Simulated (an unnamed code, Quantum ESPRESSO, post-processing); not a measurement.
# Charging In2STe, 1 layer, part 4 of 6

Wanted: the capacitance of In2STe, 1 layer by the effective screening medium.

Quantum ESPRESSO 7.5; plane-wave DFT, PBEsol, GBRV ultrasoft pseudopotentials; geometry by the unnamed code with PAW datasets.

So far. Step 7 (Ground state: charge 0.0449 e): The electrode's potential over the Fermi level goes from 6.930 to 8.082 eV, the far face's from 5.305 to 5.347 eV.

**8. Self-consistent run: charge 0.0898 e**

File q5.in:

```
&control
  prefix = 'q5'
  outdir = './out'
  pseudo_dir = './pseudo'
  calculation = 'scf'
  tprnfor = .true.
/
&system
  ibrav = 0
  nat = 4
  ntyp = 3
  ecutwfc = 40
  ecutrho = 200
  occupations = 'smearing'
  smearing = 'fd'
  degauss = 0.004
  assume_isolated = 'esm'
  esm_bc = 'bc3'
  tot_charge = 0.0898
/
&electrons
  conv_thr = 1e-08
  mixing_beta = 0.4
  electron_maxstep = 120
  mixing_mode = 'local-TF'
  startingpot = 'file'
/
ATOMIC_SPECIES
  Te  127.6000  te_pbesol_v1.uspp.F.UPF
  In  114.8180  in_pbesol_v1.4.uspp.F.UPF
  S   32.0600  s_pbesol_v1.4.uspp.F.UPF
CELL_PARAMETERS angstrom
  4.16522127325227 0.00000000000000 -0.00000000000000
  -2.08261063662614 3.60718743501983 0.00000000000000
  -0.00000000000000 0.00000000000000 21.03824446340000
ATOMIC_POSITIONS crystal
  Te  0.333333333333 0.666666666667 0.015405052254
  In  -0.000000000000 -0.000000000000 0.086487447487
  In  -0.000000000000 -0.000000000000 0.220768701511
  S   0.333333333333 0.666666666667 0.269789846515
K_POINTS automatic
  18 18 1 0 0 0
```

Started as:

```
cp -r out/q4.save out/q5.save
OMP_NUM_THREADS=1 mpirun -n 4 pw.x -nk 4 -in q5.in > q5.out
```

Output:

```text
[banner, memory and clock lines left out]
Program PWSCF v.7.5 starts
[...]
Message from routine setup:
[...]
number of electrons       =        37.91
     number of Kohn-Sham states=           23
     kinetic-energy cutoff     =      40.0000  Ry
     charge density cutoff     =     200.0000  Ry
[...]
number of k points=    37  Fermi-Dirac smearing, width (Ry)=  0.0040
[...]
Dense  grid:   101873 G-vectors     FFT dimensions: (  36,  36, 180)
[...]
The initial density is read from file :
[...]
negative rho (up, down):  1.409E-04 0.000E+00
     Starting wfcs are   26 randomized atomic wfcs
[...]
negative rho (up, down):  3.597E-04 0.000E+00
[...]
estimated scf accuracy    <       0.10117998 Ry
[...]
negative rho (up, down):  1.790E-03 0.000E+00
[...]
estimated scf accuracy    <       0.06095929 Ry
[...]
negative rho (up, down):  1.073E-03 0.000E+00
[...]
estimated scf accuracy    <       0.00525899 Ry
[...]
negative rho (up, down):  4.400E-04 0.000E+00
[...]
estimated scf accuracy    <       0.00372126 Ry
[...]
negative rho (up, down):  6.661E-05 0.000E+00
[...]
estimated scf accuracy    <       0.00122770 Ry
[...]
negative rho (up, down):  2.181E-07 0.000E+00
[...]
estimated scf accuracy    <       0.00293840 Ry
[...]
negative rho (up, down):  4.621E-08 0.000E+00
[...]
estimated scf accuracy    <       0.00218672 Ry
[...]
negative rho (up, down):  1.443E-07 0.000E+00
[...]
estimated scf accuracy    <       0.00147577 Ry
[...]
negative rho (up, down):  2.057E-05 0.000E+00
[...]
estimated scf accuracy    <       0.00074481 Ry
[...]
negative rho (up, down):  1.626E-05 0.000E+00
[...]
estimated scf accuracy    <       0.00027591 Ry
[...]
negative rho (up, down):  4.170E-06 0.000E+00
[...]
estimated scf accuracy    <       0.00013850 Ry
[...]
negative rho (up, down):  2.968E-06 0.000E+00
[...]
estimated scf accuracy    <       0.00001817 Ry
[...]
negative rho (up, down):  2.040E-05 0.000E+00
[...]
estimated scf accuracy    <       0.00003426 Ry
[...]
negative rho (up, down):  1.760E-05 0.000E+00
[...]
estimated scf accuracy    <       0.00005147 Ry
[...]
negative rho (up, down):  1.179E-05 0.000E+00
[...]
estimated scf accuracy    <       0.00004061 Ry
[...]
negative rho (up, down):  5.117E-06 0.000E+00
[...]
estimated scf accuracy    <       0.00000755 Ry
[...]
negative rho (up, down):  4.656E-06 0.000E+00
[...]
estimated scf accuracy    <       0.00001225 Ry
[...]
negative rho (up, down):  9.064E-05 0.000E+00
[...]
estimated scf accuracy    <       0.00000399 Ry
[...]
negative rho (up, down):  8.831E-05 0.000E+00
[...]
estimated scf accuracy    <       0.00000201 Ry
[...]
negative rho (up, down):  8.832E-05 0.000E+00
[...]
estimated scf accuracy    <       0.00000111 Ry
[...]
negative rho (up, down):  1.518E-04 0.000E+00
[...]
estimated scf accuracy    <       0.00000043 Ry
[...]
negative rho (up, down):  1.442E-04 0.000E+00
[...]
estimated scf accuracy    <       0.00000014 Ry
[...]
negative rho (up, down):  1.408E-04 0.000E+00
[...]
estimated scf accuracy    <       0.00000002 Ry
[...]
negative rho (up, down):  1.511E-04 0.000E+00
[...]
estimated scf accuracy    <       0.00000008 Ry
[...]
negative rho (up, down):  1.473E-04 0.000E+00
[...]
estimated scf accuracy    <       0.00000002 Ry
[...]
negative rho (up, down):  1.470E-04 0.000E+00
[...]
estimated scf accuracy    <       0.00000001 Ry
[...]
negative rho (up, down):  1.483E-04 0.000E+00
[...]
the Fermi energy is   -10.2975 ev
!    total energy              =    -316.85922637 Ry
     estimated scf accuracy    <          1.5E-09 Ry
     smearing contrib. (-TS)   =      -0.00095932 Ry
     internal energy E=F+TS    =    -316.85826704 Ry
[...]
one-electron contribution =   -8059.95613335 Ry
     hartree contribution      =    4031.79443348 Ry
     xc contribution           =     -97.31399806 Ry
     ewald contribution        =    3808.61743089 Ry
     convergence has been achieved in  27 iterations
     negative rho (up, down):  1.483E-04 0.000E+00
[...]
Total force =     0.017385     Total SCF correction =     0.000165
[...]
```

Read from the output:

```
Fermi energy                                                   : -10.30 eV
vacuum line at the lower end of the cell, over the Fermi level : 5.353 eV
slope of the potential above                                   : 1.081 eV/Å
vacuum line at the upper end of the cell, over the Fermi level : 10.30 eV
```

The electrode's potential over the Fermi level goes from 8.082 to 10.297 eV, the far face's from 5.347 to 5.353 eV.

Gauss's law asks for a slope of 180.95 q/A = 1.082 eV/Å in the gap; the run gives 1.081.

Each curve counts from the Fermi level of its own run.

The runs together. Table of potential energy by z:

```
z (Å)  potential at -0.0449 e (eV)  potential at -0.0225 e (eV)  potential at 0 e (eV)  potential at 0.0225 e (eV)  potential at 0.0449 e (eV)  potential at 0.0898 e (eV)
  -10                         4.26                         4.36                   4.84                        5.31                        5.35                        5.35
   -9                         4.26                         4.36                   4.84                        5.31                        5.35                        5.35
   -8                         4.26                         4.36                   4.84                        5.31                        5.35                        5.35
   -7                         4.26                         4.36                   4.84                        5.31                        5.35                        5.35
   -6                         4.26                         4.36                   4.84                        5.31                        5.35                        5.35
   -5                         4.26                         4.36                   4.84                        5.31                        5.35                        5.35
   -4                         4.26                         4.36                   4.84                        5.30                        5.35                        5.35
   -3                         4.25                         4.35                   4.83                        5.30                        5.34                        5.35
   -2                         4.19                         4.29                   4.77                        5.23                        5.28                        5.28
   -1                         3.06                         3.16                   3.65                        4.11                        4.15                        4.16
    0                         12.5                         12.6                   13.1                        13.5                        13.6                        13.6
    1                       -0.280                       -0.176                  0.314                       0.756                       0.787                       0.794
    2                        -8.76                        -8.65                  -8.16                       -7.70                       -7.65                       -7.63
    3                         1.63                         1.75                   2.25                        2.74                        2.81                        2.83
    4                        -3.54                        -3.42                  -2.91                       -2.39                       -2.31                       -2.26
    5                        -9.97                        -9.85                  -9.35                       -8.81                       -8.72                       -8.64
    6                        -5.14                        -5.00                  -4.48                       -3.92                       -3.80                       -3.67
    7                         3.85                         4.11                   4.76                        5.44                        5.68                        6.05
    8                         3.94                         4.43                   5.31                        6.22                        6.70                        7.56
    9                         3.44                         4.19                   5.34                        6.52                        7.26                        8.65
   10                         2.90                         3.92                   5.34                        6.79                        7.80                        9.74
```

**9. Potential against charge, and the capacitance**

Electrode's potential less the Fermi level against charge of the slab:

```
charge of the slab (1e13 e/cm²)  electrode's potential less the Fermi level (eV)
                          -2.99                                             2.62
                          -1.50                                             3.78
                           0.00                                             5.34
                           1.50                                             6.93
                           2.99                                             8.08
                           5.98                                             10.3
```

Slopes between neighbouring charges; a slope that includes zero charge spans the gap. Differential capacitance against charge of the slab:

```
charge of the slab (1e13 e/cm²)  differential capacitance (μF/cm²)
                          -2.24                               2.07
                          -0.75                               1.54
                           0.75                               1.51
                           2.24                               2.07
                           4.48                               2.16
```

(Continued in part 5 of 6.)

[Logs are printed without paths, hosts, clocks, repeated set-up lines and the standing remarks that a program may print on its own settings, such as how far it seeks lower states.]

[Hosts, paths, dates, database ids (printed as entryN), source tags and the programs' standing remarks are cut or masked in the printed files.]

[Maps of the electrostatic potential energy from the unnamed code leave out the sawtooth potential of an applied field or a dipole correction, so their vacuum need not be flat; planar profiles and work functions include it.]
